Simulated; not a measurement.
# Quasiparticle gap of Ge3H (hydrogen-terminated (001) film, symmetric dihydride, 12 layers)

How far does one-shot GW move the PBEsol gap of Ge3H (hydrogen-terminated (001) film, symmetric dihydride, 12 layers)?

Program: an electronic-structure code. Level of theory: PBEsol, then G0W0 on it, plane waves, PAW. Results are calculated unless marked as measured.

**1. The starting structure**

The cell holds 16 atoms: 12 Ge and 4 H. Cell: a = 4.001 Å, b = 4.001 Å, c = 57.900 Å, α = 90.0°, β = 90.0°, γ = 90.0°. It derives from Ge. Vacuum lies along c.

As a file:

```cif
data_structure
_symmetry_space_group_name_H-M 'P 1'
_symmetry_Int_Tables_number 1
_cell_length_a 4.0008
_cell_length_b 4.0008
_cell_length_c 57.9000
_cell_angle_alpha 90.000
_cell_angle_beta 90.000
_cell_angle_gamma 90.000
_cell_volume 926.78
loop_
_atom_site_label
_atom_site_type_symbol
_atom_site_fract_x
_atom_site_fract_y
_atom_site_fract_z
_atom_site_occupancy
Ge1 Ge 0.00000 0.00000 0.36617 1
Ge2 Ge 0.00000 0.50000 0.39006 1
Ge3 Ge 0.50000 0.50000 0.41446 1
Ge4 Ge 0.50000 0.00000 0.43885 1
Ge5 Ge 0.00000 0.00000 0.46330 1
Ge6 Ge 0.00000 0.50000 0.48777 1
Ge7 Ge 0.50000 0.50000 0.51223 1
Ge8 Ge 0.50000 0.00000 0.53670 1
Ge9 Ge 0.00000 0.00000 0.56115 1
Ge10 Ge 0.00000 0.50000 0.58554 1
Ge11 Ge 0.50000 0.50000 0.60994 1
Ge12 Ge 0.50000 0.00000 0.63383 1
H13 H 0.30483 0.00000 0.35002 1
H14 H 0.69517 0.00000 0.35002 1
H15 H 0.19517 0.00000 0.64998 1
H16 H 0.80483 0.00000 0.64998 1
```

The structure was relaxed with PBEsol (ions only). The runs that relaxed it are not among those shown. The Coulomb interaction is cut off across the vacuum.

The logs state that the PAW files were generated under PBE.

**2. The PBEsol band structure**

Levels along a band path and on the mesh show where this functional puts the band edges.

This step: DFT, PBEsol, plane waves, PAW; PAW set soft_1.

File input.yaml:

```yaml
crystal:
  lattice:
    - [4.000810168, 0.0, 0.0]
    - [0.0, 4.000810168, 0.0]
    - [0.0, 0.0, 57.9]
  atoms:
    - { symbol: Ge, position: [0.0, 0.0, 0.366173649] }
    - { symbol: Ge, position: [1.0, 0.5, 0.3900647098] }
    - { symbol: Ge, position: [0.5, 0.5, 0.4144551672] }
    - { symbol: Ge, position: [0.5, 1.0, 0.4388543151] }
    - { symbol: Ge, position: [0.0, 0.0, 0.4633043648] }
    - { symbol: Ge, position: [1.0, 0.5, 0.4877660113] }
    - { symbol: Ge, position: [0.5, 0.5, 0.5122339887] }
    - { symbol: Ge, position: [0.5, 1.0, 0.5366956352] }
    - { symbol: Ge, position: [0.0, 0.0, 0.5611456849] }
    - { symbol: Ge, position: [1.0, 0.5, 0.5855448328] }
    - { symbol: Ge, position: [0.5, 0.5, 0.6099352902] }
    - { symbol: Ge, position: [0.5, 1.0, 0.633826351] }
    - { symbol: H, position: [0.3048298095, 1.0, 0.3500164872] }
    - { symbol: H, position: [0.6951701905, 1.0, 0.3500164872] }
    - { symbol: H, position: [0.1951701905, 1.0, 0.6499835128] }
    - { symbol: H, position: [0.8048298095, 0.0, 0.6499835128] }
  periodic: [true, true, false]
kpoints:
  mp_grid: { grid: [6, 6, 1] }
  band_path:
    path: [[0, 0, 0], [0.5, 0, 0], [0.5, 0.5, 0], [0, 0.5, 0], [0, 0, 0]]
    npoints: 10
hamiltonian:
  xc: pbesol
  pseudopotentials: { kind: paw, paw: { folder: soft_1 }, xc_functional: pbe }
scf:
  occupations: { method: fermi_dirac, width: 0.02 }
  n_extra_bands: 9
output:
  eigenvalues: true
  write_density: true
  write_potential: true
  elf: true
  volumetric_format: npy
```

The run is started by

```console
$ dft run input.yaml --threads 3 --pin off --max-ram 92160MiB --backend cuda --events-out ev --progress --plain --runs-dir out --devices 1 --max-vram 13GiB
```

Numbers of over 12 decimals in the logs are rounded to 6 here.

Output:

```text
scf.n_extra_bands = 9 over 86 filled bands (N_el = 172.0): the run solves 95 bands
GPUs: using 1 of 1 available (devices: 1).
Engine: dft, x86_64-unknown-linux-gnu
Pseudopotentials: kind: paw
Pseudopotential: Ge, paw, valence charge 14, recommended cutoff 420 eV (normal), soft_1/Ge.paw
Pseudopotential: H, paw, valence charge 1, recommended cutoff 420 eV (normal), soft_1/H.paw
Functional definition: PBEsol
  exchange = pbesol_x
  correlation = pbesol_c
device memory: the entry about to start is reckoned to put 8.1 GiB on a device that reports 63.8 GiB free (of which the cap on the GPU budget leaves the run 13.0 GiB)
GPU FFT provider: cuFFT
GPU libraries: cuBLAS 13.8.2, cuFFT 12.4.0, cuSOLVER 12.3.4
Crystal: 16 atoms, lattice volume = 926.775 Å³
Basis set: ecut = 420 eV, 18137 PW (Γ)
Bands: 95, of which v1, the nominal top of the filled ones, is band 86 counted from 1 (85 counted from 0)
Symmetry: 8 space group operations
Space group: Pmma (ITA 51), of the structure as read, at distance tolerance 9.7e-5 Å
k-points: 16 of 36
Non-local potential: Ge, projectors of the file, l = 0: 2, l = 1: 2, l = 2: 3, l = 3: 1
Non-local potential: H, projectors of the file, l = 0: 2, l = 1: 1
PAW form: soft (Blöchl's): semilocal exchange-correlation on the pseudo side does not see the compensation charge
PAW frozen core: Ge, regenerated for the run's functional, and the local potential with it (the file was generated under x = pbe(κ = 0.804, μ = 0.219515), c = pbe(β = 0.066725))
PAW one-centre angular grid: Ge, 590 points (default); XC on 64 Gauss nodes
PAW one-centre angular grid: H, 110 points (default); XC on 64 Gauss nodes
Initial density: superposition of atomic densities (neutral atoms: chi_scale 0, normalization atom)
Initial wavefunctions: pseudopotential atomic-orbital guess
GPU buffer pool allocated for 291600 grid points (all kernels)
GPU transforms: local potential and band sums: pruned to the plane-wave sphere, on 27×27×400
Functional: x = pbesol(κ = 0.804, μ = 0.123457), c = pbesol(β = 0.046)
iter 1 solved again at ethr=3.06e-3 eV; its pass at ethr=3.10e-3 eV (dr2=5.27e0 eV) is discarded
SCF iter   1: F=—  HF=-51104.547296 eV  |F-HF|=—  |Δ(HF+E_count)|=         —  Δρ=2.59e-2  dr2=5.23e0  ethr=3.06e-3  ⟨swp⟩=1.0  Hψ=8657  notcnv=0
preconditioner: auto → Resta (q_TF=auto, 2.061 Å⁻¹)  ε∞=1.6  [insulator: Δε(μ)=0.620 eV  Ē_g=20.998 eV  σ=0.020 eV  W_gap=1.00  n_scr=136 (ndim 8)  ℏωp=16.0 eV  f_vac=0.659  D(μ)=0.00/eV (n_scr^D=0)  ε∞_Penn≈1.6  vacuum switching on, ρ_ref=3.2e-2 e/Å³]
SCF iter   2: F=—  HF=-51103.552250 eV  |F-HF|=—  |Δ(HF+E_count)|=   9.95e-1  Δρ=1.20e-2  dr2=1.57e0  ethr=3.04e-3  ⟨swp⟩=3.2  Hψ=2188  notcnv=0  defer=2
SCF iter   3: F=—  HF=-51104.997494 eV  |F-HF|=—  |Δ(HF+E_count)|=    1.45e0  Δρ=8.73e-3  dr2=2.79e1  ethr=9.15e-4  ⟨swp⟩=4.6  Hψ=2668  notcnv=0  defer=33  recentre
SCF iter   4: F=—  HF=-51103.298131 eV  |F-HF|=—  |Δ(HF+E_count)|=    1.70e0  Δρ=2.22e-3  dr2=4.06e-1  ethr=9.15e-4  ⟨swp⟩=4.2  Hψ=2336  notcnv=0  defer=42
SCF iter   5: F=—  HF=-51103.261489 eV  |F-HF|=—  |Δ(HF+E_count)|=   3.66e-2  Δρ=1.37e-3  dr2=3.53e-2  ethr=2.36e-4  ⟨swp⟩=3.4  Hψ=2369  notcnv=0  defer=39
SCF iter   6: F=—  HF=-51103.260773 eV  |F-HF|=—  |Δ(HF+E_count)|=   7.16e-4  Δρ=5.11e-4  dr2=2.67e-3  ethr=2.06e-5  ⟨swp⟩=3.0  Hψ=2092  notcnv=0  defer=39
SCF iter   7: F=—  HF=-51103.261100 eV  |F-HF|=—  |Δ(HF+E_count)|=   3.26e-4  Δρ=1.25e-4  dr2=1.09e-3  ethr=1.55e-6  ⟨swp⟩=2.8  Hψ=1996  notcnv=0  defer=39
SCF iter   8: F=—  HF=-51103.260947 eV  |F-HF|=—  |Δ(HF+E_count)|=   1.52e-4  Δρ=4.05e-5  dr2=8.25e-5  ethr=6.36e-7  ⟨swp⟩=2.1  Hψ=1750  notcnv=0  defer=39
SCF iter   9: F=—  HF=-51103.261207 eV  |F-HF|=—  |Δ(HF+E_count)|=   2.60e-4  Δρ=1.28e-5  dr2=3.65e-6  ethr=4.80e-8  ⟨swp⟩=2.3  Hψ=1946  notcnv=0  defer=39
SCF iter  10: F=—  HF=-51103.261207 eV  |F-HF|=—  |Δ(HF+E_count)|=   2.64e-7  Δρ=3.98e-6  dr2=1.41e-6  ethr=2.12e-9  ⟨swp⟩=3.6  Hψ=3214  notcnv=0  defer=39
SCF iter  11: F=-51103.261207 eV  HF=-51103.261207 eV  |F-HF|=5.13e-8  |Δ(HF+E_count)|=   9.68e-8  Δρ=1.27e-6  dr2=6.69e-8  ethr=5.81e-11  ⟨swp⟩=11.9  Hψ=5662  notcnv=0
SCF 1 converged in 11 iterations: F = -51103.261207 eV  dr2 = 6.69e-8
  greatest PAW one-centre occupation: 0.998 electrons in one spin orbital (limit 2), on the Ge atom at site 11 (counted from 0), in its partial waves of l = 2
device memory: the entry about to start is reckoned to put 6.2 GiB on a device that reports 53.6 GiB free (of which the cap on the GPU budget leaves the run 12.9 GiB)
NSCF: frozen V_eff on 41 k-points
WARN: The output density's exchange-correlation potential varies sharply where the density is thin. Do not read a vacuum level from v_tot or v_xc, or from such a field of the output density. On a cell that repeats whose density bears no net charge and no dipole along the vacuum's axis use v_es (v_loc + v_h of the components); under efield.dipole_correction with no amplitude use v_es + v_field, which holds any externa [...]
SCF converged after 11 iterations
Free energy (F): -51103.261207 eV
Harris-Foulkes:  -51103.261207 eV  (|F-HF|=5.13e-8)
Internal energy: -51103.261207 eV  (E = F + TS)
E sigma→0 (E₀):  -51103.261207 eV
Fermi energy:    -4.053675 eV
--- Per-component energies (eV) ---
  E_band       = -3961.975359
  E_kinetic    = 1167.938400
  E_local      = -1480809.174660  (includes V_loc(G=0)·N_el)
  E_nonlocal   = 2639.415541
  E_hartree    = 738688.563165
  E_xc         = -886.929819
  E_vxc        = -826.011714  (∫ρ·V_xc dr)
  E_paw        = -23675.491068  (= ΣΔE_a)
  E_vpaw       = -3511.074822  (= ΣTr[D̂ρ^β])
  E_aug_tail   = -0.003472  (compensation charges beyond the density's cutoff)
  E_ewald      = 711761.405452
  E_core_change = 11.015253  (= ΣΔE_core)
  E_smearing   = -0.000000  (= −TS)
  E_closure    = -0.000000  (closes the sum)
  Σ components = -51103.261207   (vs F -51103.261207, Δ=0.00e0)
--- Band table (eV; the first three rows and the last of 16) ---
  k-point 0: bands = [... 82 lower, -5.0353, -5.0304, -4.3969, -4.3893, -3.7268, -3.5270, -3.5169, -3.2358, ... 5 higher]
  k-point 1: bands = [... 82 lower, -5.3131, -5.0458, -4.9337, -4.5030, -3.1672, -3.0435, -2.9602, -2.7677, ... 5 higher]
  k-point 2: bands = [... 82 lower, -5.6948, -5.5713, -5.1888, -4.9129, -3.4509, -3.4241, -2.7413, -2.7330, ... 5 higher]
  k-point 15: bands = [... 82 lower, -7.2901, -7.2901, -7.2879, -7.2879, -3.1493, -3.1493, -3.0764, -3.0764, ... 5 higher]
  ° read free of the cell's end (the report's vacuum.weakly_bound_levels)
```

The job ended after 19 s (1 × NVIDIA H100 80GB HBM3 (shared by 6 runs) with 3 threads of AMD EPYC 7R13 (Zen 3), shared host; peak memory 1.5 GiB).

Numbers from this step:

```yaml
filled_bands: 86
gap: 0.6625 eV
valence_top_at: Γ
conduction_bottom_at: Γ
least_direct_gap: 0.6625 eV
cell_height: 57.9 Å
thickness_between_outer_atoms: 17.37 Å
ionisation_potential_top_face: 4.389 eV
electron_affinity_top_face: 3.727 eV
```

Over mesh and path the gap is 0.663 eV, direct, at k = Γ. The program's warnings for this run: xc potential rough in thin density.

The electronic bands at the labelled points (eV, zero at the top of the highest nominally filled band):

| point | band 83 | band 84 | band 85 | band 86 | band 87 | band 88 | band 89 | band 90 |
| --- | --- | --- | --- | --- | --- | --- | --- | --- |
| Γ | -0.65 | -0.64 | -0.01 | 0.00 | 0.66 | 0.86 | 0.87 | 1.15 |
| halfway | -1.06 | -0.85 | -0.66 | -0.26 | 1.10 | 1.36 | 1.42 | 1.66 |
| X | -1.17 | -1.17 | -1.10 | -1.10 | 0.78 | 0.78 | 1.64 | 1.64 |
| halfway | -2.23 | -2.23 | -2.04 | -2.04 | 1.78 | 1.78 | 1.91 | 1.91 |
| S | -2.90 | -2.90 | -2.90 | -2.90 | 1.24 | 1.24 | 1.31 | 1.31 |
| halfway | -2.27 | -2.24 | -2.08 | -2.07 | 1.79 | 1.87 | 1.88 | 2.06 |
| Y | -1.21 | -1.18 | -1.16 | -1.15 | 0.71 | 0.78 | 1.46 | 1.70 |
| halfway | -1.06 | -1.05 | -0.70 | -0.28 | 1.17 | 1.20 | 1.45 | 1.67 |
| Γ | -0.65 | -0.64 | -0.01 | 0.00 | 0.66 | 0.86 | 0.87 | 1.15 |

Electrostatic potential energy in the ca plane at fractional y = 0.000, with atoms of Ge and H within 0.2 Å of it. With pseudopotentials it is smooth inside the atoms' cores, unlike the true potential.

Ten even steps from '0' (-27 eV) to '9' (0 eV), each cell a mean:
```
99999999999999999999840110389999999861010168
99999999999999999999852002689999998874000479
99999999999999999998403556899999976456556789
99999999999999999998304888999999841003788999
99999999999999999999768999999999710110689999
99999999999999999999888999999998711110589999
99999999999999999999526899999999730001689999
99999999999999999998202778899999863225677899
99999999999999999999633224799999987775313689
99999999999999999999850000589999999872000279
99999999999999999999830110389999999861121068
```
Columns run along c (16.0 Å, from fractional 0.22 to 0.50 of the cell; values clipped at the 3rd and 97th percentile), rows up along a (4.0 Å). Atoms in or near the plane, at fractional coordinates: Ge at (0.37, 0.00), Ge at (0.44, 0.50), Ge at (0.46, 0.00), H at (0.35, 0.30), H at (0.35, 0.70).

Valence density in the ca plane at fractional y = 0.000, with atoms of Ge and H within 0.2 Å of it. It is the smooth field of the valence electrons, not physical close to the nuclei.

Ten steps, logarithmic in the rise over the least value, from '0' (0 e/Å³) to '9' (37 e/Å³), each cell a mean:
```
00000012686210000000001110000000000000000000
00000112343100000000012320000000000000000000
00001111111000000001112320000000000000000000
00013432110000000012342210000000000000000000
00126973100000000014884210000000000000000000
00127983100000000015995200000000000000000000
00124652100000000013663210000000000000000000
00011221110000000001222210000000000000000000
00000111221100000000112320000000000000000000
00000012565110000000001210000000000000000000
00000013897210000000000100000000000000000000
```
Columns run along c (16.0 Å, from fractional 0.50 to 0.78 of the cell), rows up along a (4.0 Å). Atoms in or near the plane, at fractional coordinates: Ge at (0.54, 0.50), Ge at (0.56, 0.00), Ge at (0.63, 0.50), H at (0.65, 0.20), H at (0.65, 0.80).

(Part 1 of 3 ends here.)

[Paths, hosts, dates, memory and timing lines, banners, echoed tables and standing remarks are left out of the program output.]

[Logs are printed without paths, hosts, clocks, repeated set-up lines and the standing remarks that a program may print on its own settings, such as how far it seeks lower states.]

[Runs of the session that timed out or met a known fault of the program may be left out.]

[Cells called generated may have been cut or substituted from an entry of the Crystallography Open Database or the Materials Project.]

[Hosts, paths, dates, database ids (printed as entryN), source tags and the programs' standing remarks are cut or masked in the printed files.]
